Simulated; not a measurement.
# 3-layer 2H-WSSe (2H stacking) in a perpendicular field, part 2 of 3

Aim: how the 3-layer 2H-WSSe (2H stacking) screens a field along its normal, and what the field does to its bands. A positive field points along +c.

Plane-wave DFT, PBE-D3(BJ), built-in PAW.

So far. Step 2 (Relaxing the slab): The lattice constant a goes from 3.250 to 3.217 Å.

### 3. Atoms held, field 0, start network

A sawtooth potential applies the field, turning back in the middle of the vacuum. With the dipole correction the typed value is the field outside the slab. The induced dipole is small, so the SCF threshold is tight.

The cell differs from the one that the last finished run ended in (c 64.814 → 33.739 Å).

input.yaml reads:

```yaml
crystal:
  lattice:
    - [3.2169687175, 0.0, 0.0]
    - [-1.6084843588, 2.7859766325, 0.0]
    - [0.0, 0.0, 33.7390499218]
  atoms:
    - { symbol: Se, position: [0.3333333333, 0.6666666667, 0.2667532139] }
    - { symbol: W, position: [0.0, 0.0, 0.3177118486] }
    - { symbol: S, position: [0.3333333333, 0.6666666667, 0.3634187258] }
    - { symbol: Se, position: [0.0, 0.0, 0.4517152478] }
    - { symbol: W, position: [0.3333333333, 0.6666666667, 0.5026202428] }
    - { symbol: S, position: [0.0, 0.0, 0.5483085172] }
    - { symbol: Se, position: [0.3333333333, 0.6666666667, 0.6365579489] }
    - { symbol: W, position: [0.0, 0.0, 0.6874902512] }
    - { symbol: S, position: [0.3333333333, 0.6666666667, 0.7332467861] }
kpoints:
  mp_grid: { grid: [18, 18, 1] }
  band_path:
    path: [[0, 0, 0], [0.5, 0, 0], [0.33333333, 0.33333333, 0], [0, 0, 0]]
    npoints: 16
hamiltonian:
  xc: pbe
  dispersion: d3bj
scf:
  occupations: { method: fermi_dirac, width: 0.02585 }
  convergence: { dr2_threshold: 1.0e-10 }
efield:
  axis: 3
  dipole_correction: true
  ramp_position: 0.97
  ramp_width: 0.06
  amplitude: 0
output:
  dos: { projected: true, e_range: [-6, 5] }
  write_potential: true
  write_density: true
  volumetric_format: npy
  elf: true
```

Command:

```bash
$ dft run input.yaml --threads 4 --pin off --max-ram 8192MiB --backend cpu --events-out ev --progress --plain --runs-dir out
```

Numbers of over 12 decimals in the logs are rounded to 6 here.

The log of the run:

```text
[...]
Crystal: 9 atoms, lattice volume = 302.383 Å³
Basis set: ecut = 420 eV, 5993 PW (Γ)
Bands: 65, of which v1, the nominal top of the filled ones, is band 54 counted from 1 (53 counted from 0)
Symmetry: 6 space group operations
[...]
k-points: 37 of 324 (time reversal used)
[...]
SCF iter   1: F=—  HF=-50277.578650 eV  |F-HF|=—  |Δ(HF+E_count)|=         —  Δρ=4.11e-3  dr2=1.47e-1  ethr=1.77e-3  p=-0.096 e·Å  D=-5.73e-2 V/Å  ΔV_dip=1.93 eV  dr2_dipole=7.22e-3  V_vac-E_F(+/−)=5.43/3.50 eV  ⟨swp⟩=8.1  Hψ=9974  notcnv=0  defer=6
efield: sawtooth ramp at fractional position 0.9700 (set: `efield.ramp_position`, or a place that a band, a saddle search or an elastic batch's reference lends), width 0.0600; the density the first Hamiltonian is built on has a dipole p = -0.096 e·Å; the dipole correction subtracts the counter field D = -5.73e-2 V/Å, which shifts the + side's vacuum level by +1.93 eV against the − side's; the planar-averaged density in the ramp window peaks in size at 3.8e-5 e/Å³
[...]
SCF iter   2: F=—  HF=-50277.577305 eV  |F-HF|=—  |Δ(HF+E_count)|=   1.35e-3  Δρ=2.32e-3  dr2=3.73e-2  ethr=1.36e-4  p=-0.076 e·Å  D=-4.53e-2 V/Å  ΔV_dip=1.53 eV  dr2_dipole=1.25e-2  V_vac-E_F(+/−)=5.35/3.82 eV  ⟨swp⟩=3.4  Hψ=4122  notcnv=0  defer=106
[...]
SCF iter  14: F=-50277.578031 eV  HF=-50277.578031 eV  |F-HF|=1.24e-10  |Δ(HF+E_count)|=  9.46e-11  Δρ=9.45e-8  dr2=7.79e-11  ethr=1.00e-12  p=-0.100 e·Å  D=-6.00e-2 V/Å  ΔV_dip=2.03 eV  dr2_dipole=4.07e-15  V_vac-E_F(+/−)=5.51/3.48 eV  ⟨swp⟩=10.8  Hψ=8301  notcnv=0
SCF 1 converged in 14 iterations: F = -50277.578031 eV  dr2 = 7.79e-11
[...]
NSCF: frozen V_eff on 49 k-points
efield: sawtooth ramp at fractional position 0.9700 (kept from the solve that this one continues, or follows in the run), width 0.0600; the density the first Hamiltonian is built on has a dipole p = -0.100 e·Å; the dipole correction subtracts the counter field D = -6.00e-2 V/Å, which shifts the + side's vacuum level by +2.03 eV against the − side's; the planar-averaged density in the ramp window peaks in size at 1.1e-5 e/Å³
[...]
SCF converged after 14 iterations
Free energy (F): -50277.578031 eV
[...]
Internal energy: -50277.578023 eV  (E = F + TS)
E sigma→0 (E₀):  -50277.578027 eV
Entropy (-TS):   -0.000009 eV (-0.001 meV/atom)
Fermi energy:    5.283597 eV
Dipole field:    D = -0.060049 V/Å  (p = -0.100346 e·Å, saw-weighted, corrected)
Work function:   Φ+ = 5.5098 eV   Φ− = 3.4838 eV
Levels:          The Fermi level and band energies are counted from a zero that moves with the ramp; work functions are not
[...]
--- Band table (eV; the first three rows and the last of 37) ---
  k-point 0: bands = [... 50 lower, 3.8196, 3.9896, 4.5365, 5.1219, 6.6984, 6.6984, 6.9627, 6.9627, ... 7 higher]
  k-point 1: bands = [... 50 lower, 3.7461, 4.0223, 4.5109, 5.0620, 6.6493, 6.7445, 6.7654, 6.9482, ... 7 higher]
  k-point 2: bands = [... 50 lower, 3.5960, 3.9316, 4.4016, 4.8903, 6.3325, 6.6000, 6.6762, 7.0896, ... 7 higher]
  k-point 36: bands = [... 50 lower, 2.6582, 3.7268, 4.3492, 5.0156, 5.5693, 6.2026, 6.6211, 6.8606, ... 7 higher]
```

The job ended after 2.7 min (4 threads of Intel Xeon at 2.50GHz (Skylake/Cascade Lake), shared host; peak memory 1.3 GiB; 6.4 min of CPU time).

This step gave:

* dipole along the normal: -0.1003 e·Å
* gap along the path: 0.3639 eV
* smallest direct gap along the path: 0.5537 eV
* step between the vacuum levels: 2.026 eV
* ionisation energy, upper face: 5.671 eV
* electron affinity, upper face: 5.308 eV
* ionisation energy, lower face: 3.645 eV
* gap, the smaller of path and mesh: 0.3639 eV

Running mean over a fixed 2.7 Å (it still follows the layers) of the planar mean; the ramp of the sawtooth is left out. The electron's electrostatic potential energy less the Fermi level by z:

z (Å), electron's electrostatic potential energy less the Fermi level (eV) and a bar from the least value:
```
        4        3.5 ###########################
        5        3.5 ###########################
        6        3.4 ##########################
        7        2.5 #########################
        8       -1.1 ###################
        9       -5.6 ###########
       10      -11.1 #
       11      -12.0 
       12       -8.7 ######
       13       -2.7 ################
       14       -1.1 ###################
       15       -3.7 ##############
       16       -9.8 ####
       17      -11.2 #
       18       -9.8 ####
       19       -2.9 ################
       20       -0.6 ####################
       21       -2.1 #################
       22       -8.0 #######
       23      -10.3 ###
       24      -10.3 ###
       25       -3.4 ###############
       26        1.7 #######################
       27        5.2 #############################
       28        5.5 ##############################
       29        5.5 ##############################
       30        5.5 ##############################
```

The density of states has structure finer than the step of the table below, so its rows give means over 0.25 eV, whole bins alone (the curve runs from -6 to 2.19 eV). Peaks (eV: height): -5.390: 11.4, -4.480: 13.0, -2.770: 14.0, -2.360: 11.7, -2.250: 13.3, 1.990: 11.1, 2.050: 11.6.

Density of states against energy, zero at the Fermi level of the run, which the smearing sets inside the gap; means over each step:

```
energy (eV)  density of states (states/eV a cell)
      -5.75                                  7.69
      -5.50                                  6.55
      -5.25                                  5.54
      -5.00                                  6.25
      -4.75                                  6.54
      -4.50                                  8.02
      -4.25                                  7.39
      -4.00                                  5.35
      -3.75                                  7.62
      -3.50                                  9.15
      -3.25                                  6.64
      -3.00                                  7.49
      -2.75                                  7.17
      -2.50                                  6.75
      -2.25                                  9.10
      -2.00                                  6.17
      -1.75                                  5.93
      -1.50                                  4.79
      -1.25                                  3.06
      -1.00                                  3.83
      -0.75                                  2.50
      -0.50                                  1.22
      -0.25                                 0.452
       0.00                                     0
       0.25                                  1.05
       0.50                                  2.78
       0.75                                  2.23
       1.00                                  5.73
       1.25                                  6.29
       1.50                                  6.84
       1.75                                  8.87
       2.00                                  9.05
```

Projected DOS per atom over height of the atomic layer and energy from the Fermi level. Layers: Se W S Se W S Se W S from below.

Ten even steps from '_' (0.00 states/eV) to '@' (2.70 states/eV), each cell a mean:
```
..==..::@@::..==__
..##..::%%....--__
::@@::..==________
::**..__..________
::++______________
__________________
__________________
______________--..
________..__..**::
______..==........
__::__..++::==--::
..++..::::..==::--
..--..==--::==::--
--::..==::--..----
==--::--::--..::::
++::==::------====
..::::..--::......
::::::::----::----
::----::::::------
::::--::----......
....::::::--::::::
------....::----::
```
Columns: height of the atomic layer (Å) from 9 to 24.7 (not evenly spaced); rows upwards: energy from the Fermi level (eV) from -5.96 to 2.14.

Electronic bands along the path, in eV, zero at the Fermi level of the run, which the smearing sets inside the gap:

```
  point  band 51  band 52  band 53  band 54  band 55  band 56  band 57  band 58
      Γ    -1.46    -1.29    -0.75    -0.16     1.41     1.41     1.68     1.68
halfway    -2.00    -1.80    -1.69    -1.10     0.49     0.99     1.18     1.62
      M    -1.88    -1.87    -1.21    -1.19     1.21     1.47     1.85     2.13
halfway    -2.45    -1.92    -1.29    -0.62     0.89     1.51     1.78     1.92
      K    -2.63    -1.56    -0.93    -0.27     0.29     0.92     1.34     1.58
halfway    -2.26    -1.69    -1.63    -0.97     0.20     0.86     1.08     1.42
      Γ    -1.46    -1.29    -0.75    -0.16     1.41     1.41     1.68     1.68
```

ELF in the ca plane at fractional y = 0.667, with atoms of Se and S and W within 0.2 Å of it. It is the smooth field of the valence electrons, not physical close to the nuclei.

Ten even steps from '0' (0.00) to '9' (0.91), each cell a mean:
```
00000000000012334312321332100367777533357887
00000000000001233212321222100378777533357888
00000000001356777632224677630146776323236776
00000000024789877763237888982013443356633442
00000000136899734763247525995000122563662210
00000000136899723663247415995000122562563210
00000000025799877763247878983012343367643432
00000000001467777642225788740146665323335665
```
Columns run along c (16.0 Å, from fractional 0.10 to 0.58 of the cell), rows up along a (3.2 Å). Atoms in or near the plane, at fractional coordinates: Se at (0.27, 0.33), S at (0.36, 0.33), W at (0.50, 0.33).

Electrostatic potential energy in the ca plane at fractional y = 0.667, with atoms of Se and S and W within 0.2 Å of it. With pseudopotentials it is smooth inside the atoms' cores, unlike the true potential.

Values in eV, 5 rows by 16 columns, each cell a mean:
```
 10  10  10   9   9   9   8   5  -6  -7   6   8   6  -5   3   4
 10  10  10   9   9   9   5  -2  -2  -3   0   7   7   0   0  -6
 10  10  10   9   9   9  -5 -11  -1  -2 -29  -3   8   6 -18 -37
 10  10  10   9   9   9  -6  -7  -2  -3 -30  -7   9   7 -22 -39
 10  10  10   9   9   9   1  -9  -1  -1 -10   4   8   3  -6 -19
```
Columns run along c (16.0 Å, from fractional 0.06 to 0.53 of the cell; values clipped at the 3rd and 97th percentile), rows up along a (3.2 Å). Atoms in or near the plane, at fractional coordinates: Se at (0.27, 0.33), S at (0.36, 0.33), W at (0.50, 0.33).

Valence density in the ca plane at fractional y = 0.667, with atoms of Se and S and W within 0.2 Å of it. It is the smooth field of the valence electrons, not physical close to the nuclei.

Ten steps, logarithmic in the rise over the least value, from '0' (0 e/Å³) to '9' (26 e/Å³), each cell a mean:
```
00000000000000011112321111000011222111112221
00000000000000011112321110000011222111112221
00000000000001122212222221100001122122222211
00000000000012454321112333210000111345532110
00000000000013798421113323320000012466652100
00000000000013798421113323320000012466652100
00000000000012465321112333210000111355532110
00000000000001222212222222100001122223222211
```
Columns run along c (16.0 Å, from fractional 0.10 to 0.58 of the cell), rows up along a (3.2 Å). Atoms in or near the plane, at fractional coordinates: Se at (0.27, 0.33), S at (0.36, 0.33), W at (0.50, 0.33).

The gap is 0.36 eV, with the valence edge 5.67 eV and the conduction edge 5.31 eV under the upper vacuum level. Spin-orbit coupling, left out in this run, matters for the bands of elements this heavy.

### 4. Atoms held, field 0.05 V/Å

input.yaml: that of step 3 with these lines changed.

```diff
@@ -31,5 +31,4 @@
   ramp_width: 0.06
-  amplitude: 0
+  amplitude: 0.05
 output:
-  dos: { projected: true, e_range: [-6, 5] }
   write_potential: true
@@ -37,2 +36 @@
   volumetric_format: npy
-  elf: true
```

The log of the run:

```text
[...]
Crystal: 9 atoms, lattice volume = 302.383 Å³
Basis set: ecut = 420 eV, 5993 PW (Γ)
Bands: 65, of which v1, the nominal top of the filled ones, is band 54 counted from 1 (53 counted from 0)
Symmetry: 6 space group operations
[...]
k-points: 37 of 324 (time reversal used)
[...]
k-point 0: bands = [... 50 lower, 3.8582, 3.9713, 4.5456, 5.1526, 6.6574, 6.6574, 6.9176, 6.9176, ... 7 higher]
  k-point 1: bands = [... 50 lower, 3.7846, 4.0136, 4.5222, 5.0941, 6.6075, 6.7040, 6.7196, 6.9026, ... 7 higher]
  k-point 2: bands = [... 50 lower, 3.6076, 3.9236, 4.4147, 4.9268, 6.2853, 6.5607, 6.6343, 7.0525, ... 7 higher]
  k-point 36: bands = [... 50 lower, 2.6971, 3.6838, 4.3466, 5.0537, 5.5263, 6.2005, 6.5858, 6.8996, ... 7 higher]
[key lines of the parts left out:]
SCF converged after 20 iterations
Free energy (F): -50277.574017 eV
Fermi energy:    5.278896 eV
Dipole field:    D = -0.036026 V/Å  (p = -0.060202 e·Å, saw-weighted, corrected)
```

Elapsed: 3.4 min, on 4 threads; peak memory 1.2 GiB.

The dipole is -0.0602 e·Å, 0.0401 e·Å from its value without field, and the gap 0.292 eV.

### 5. Single point, field -0.05 V/Å

input.yaml: that of step 4 with these lines changed.

```diff
@@ -31,3 +31,3 @@
   ramp_width: 0.06
-  amplitude: 0.05
+  amplitude: -0.05
 output:
```

The log of the run:

```text
[...]
Crystal: 9 atoms, lattice volume = 302.383 Å³
Basis set: ecut = 420 eV, 5993 PW (Γ)
Bands: 65, of which v1, the nominal top of the filled ones, is band 54 counted from 1 (53 counted from 0)
Symmetry: 6 space group operations
[...]
k-points: 37 of 324 (time reversal used)
[...]
k-point 0: bands = [... 50 lower, 3.7801, 4.0075, 4.5276, 5.0916, 6.7400, 6.7400, 7.0085, 7.0085, ... 7 higher]
  k-point 1: bands = [... 50 lower, 3.7067, 4.0337, 4.4997, 5.0301, 6.6916, 6.7856, 6.8118, 6.9944, ... 7 higher]
  k-point 2: bands = [... 50 lower, 3.5805, 3.9432, 4.3885, 4.8537, 6.3802, 6.6398, 6.7186, 7.0948, ... 7 higher]
  k-point 36: bands = [... 50 lower, 2.6184, 3.7704, 4.3517, 4.9766, 5.6129, 6.2044, 6.6561, 6.8206, ... 7 higher]
[key lines of the parts left out:]
SCF converged after 21 iterations
Free energy (F): -50277.584050 eV
Fermi energy:    5.288452 eV
Dipole field:    D = -0.084020 V/Å  (p = -0.140404 e·Å, saw-weighted, corrected)
```

Elapsed: 3.2 min, on 4 threads; peak memory 1.2 GiB.

The dipole is -0.140 e·Å, -0.0401 e·Å from its value without field, and the gap 0.435 eV.

### 6. Atoms held, field 0.1 V/Å

input.yaml: that of step 5 with these lines changed.

```diff
@@ -29,5 +29,5 @@
   dipole_correction: true
-  ramp_position: 0.97
-  ramp_width: 0.06
-  amplitude: -0.05
+  ramp_position: 0.963
+  ramp_width: 0.0697
+  amplitude: 0.1
 output:
```

The log of the run:

```text
[...]
Crystal: 9 atoms, lattice volume = 302.383 Å³
Basis set: ecut = 420 eV, 5993 PW (Γ)
Bands: 65, of which v1, the nominal top of the filled ones, is band 54 counted from 1 (53 counted from 0)
Symmetry: 6 space group operations
[...]
k-points: 37 of 324 (time reversal used)
[...]
k-point 0: bands = [... 50 lower, 3.9024, 3.9616, 4.5625, 5.1902, 6.6267, 6.6267, 6.8830, 6.8830, ... 7 higher]
  k-point 1: bands = [... 50 lower, 3.8287, 4.0170, 4.5412, 5.1330, 6.5760, 6.6738, 6.6843, 6.8676, ... 7 higher]
  k-point 2: bands = [... 50 lower, 3.6477, 3.9277, 4.4352, 4.9697, 6.2483, 6.5315, 6.6027, 7.0195, ... 7 higher]
  k-point 36: bands = [... 50 lower, 2.7419, 3.6511, 4.3518, 5.0974, 5.4938, 6.2063, 6.5598, 6.9441, ... 7 higher]
[key lines of the parts left out:]
SCF converged after 20 iterations
Free energy (F): -50277.572016 eV
Fermi energy:    5.282421 eV
Dipole field:    D = -0.011843 V/Å  (p = -0.019791 e·Å, saw-weighted, corrected)
```

The job ended after 3.2 min (4 threads; peak memory 1.2 GiB; 7.5 min of CPU time).

The dipole is -0.0198 e·Å, 0.0806 e·Å from its value without field, and the gap 0.224 eV.

### 7. Single point, field -0.1 V/Å

input.yaml: that of step 6 with these lines changed.

```diff
@@ -31,3 +31,3 @@
   ramp_width: 0.0697
-  amplitude: 0.1
+  amplitude: -0.1
 output:
```

The log of the run:

```text
[...]
Crystal: 9 atoms, lattice volume = 302.383 Å³
Basis set: ecut = 420 eV, 5993 PW (Γ)
Bands: 65, of which v1, the nominal top of the filled ones, is band 54 counted from 1 (53 counted from 0)
Symmetry: 6 space group operations
[...]
k-points: 37 of 324 (time reversal used)
[...]
k-point 0: bands = [... 50 lower, 3.7407, 4.0249, 4.5199, 5.0627, 6.7823, 6.7823, 7.0550, 7.0550, ... 7 higher]
  k-point 1: bands = [... 50 lower, 3.6744, 4.0469, 4.4897, 4.9997, 6.7345, 6.8274, 6.8589, 7.0414, ... 7 higher]
  k-point 2: bands = [... 50 lower, 3.5622, 3.9582, 4.3761, 4.8182, 6.4285, 6.6801, 6.7616, 7.1005, ... 7 higher]
  k-point 36: bands = [... 50 lower, 2.5790, 3.8147, 4.3546, 4.9378, 5.6573, 6.2067, 6.6908, 6.7807, ... 7 higher]
[key lines of the parts left out:]
SCF converged after 21 iterations
Free energy (F): -50277.592071 eV
Fermi energy:    5.294028 eV
Dipole field:    D = -0.107971 V/Å  (p = -0.180427 e·Å, saw-weighted, corrected)
```

Wall time 3.5 min (4 threads); peak memory 1.2 GiB; 8.5 min of CPU time.

The dipole is -0.180 e·Å, -0.0801 e·Å from its value without field, and the gap 0.505 eV.

### 8. Atoms held, field 0.2 V/Å

input.yaml: that of step 7 with these lines changed.

```diff
@@ -31,3 +31,3 @@
   ramp_width: 0.0697
-  amplitude: -0.1
+  amplitude: 0.2
 output:
```

The log of the run:

```text
[...]
Crystal: 9 atoms, lattice volume = 302.383 Å³
Basis set: ecut = 420 eV, 5993 PW (Γ)
Bands: 65, of which v1, the nominal top of the filled ones, is band 54 counted from 1 (53 counted from 0)
Symmetry: 6 space group operations
[...]
k-points: 37 of 324 (time reversal used)
[...]
k-point 0: bands = [... 50 lower, 3.9569, 3.9569, 4.5785, 5.2376, 6.5725, 6.5725, 6.8221, 6.8221, ... 7 higher]
  k-point 1: bands = [... 50 lower, 3.8831, 4.0212, 4.5604, 5.1823, 6.5199, 6.6204, 6.6214, 6.8060, ... 7 higher]
  k-point 2: bands = [... 50 lower, 3.7015, 3.9310, 4.4562, 5.0245, 6.1819, 6.4793, 6.5467, 6.9612, ... 7 higher]
  k-point 36: bands = [... 50 lower, 2.7990, 3.5938, 4.3489, 5.1515, 5.4370, 6.2041, 6.5101, 6.9991, ... 7 higher]
[key lines of the parts left out:]
SCF converged after 20 iterations
Free energy (F): -50277.574160 eV
Fermi energy:    5.277148 eV
Dipole field:    D = 0.037869 V/Å  (p = 0.063282 e·Å, saw-weighted, corrected)
```

Elapsed: 3.3 min, on 4 threads; peak memory 1.2 GiB; 8.1 min of CPU time.

The dipole is 0.0633 e·Å, 0.164 e·Å from its value without field, and the gap 0.119 eV.

(Part 2 of 3 ends here.)

[Logs are printed without paths, hosts, clocks, repeated set-up lines and the standing remarks that a program may print on its own settings, such as how far it seeks lower states.]

[Hosts, paths, dates, database ids (printed as entryN), source tags and the programs' standing remarks are cut or masked in the printed files.]

[Maps of the electrostatic potential energy from the program leave out the sawtooth potential of an applied field or a dipole correction, so their vacuum need not be flat; planar profiles and work functions include it.]

[The density of states shown here was stored with 400 of the rows of the run's finer table, so its peaks can read low, often by over a quarter, or be missed, and its means over a window can be off by a tenth or more.]
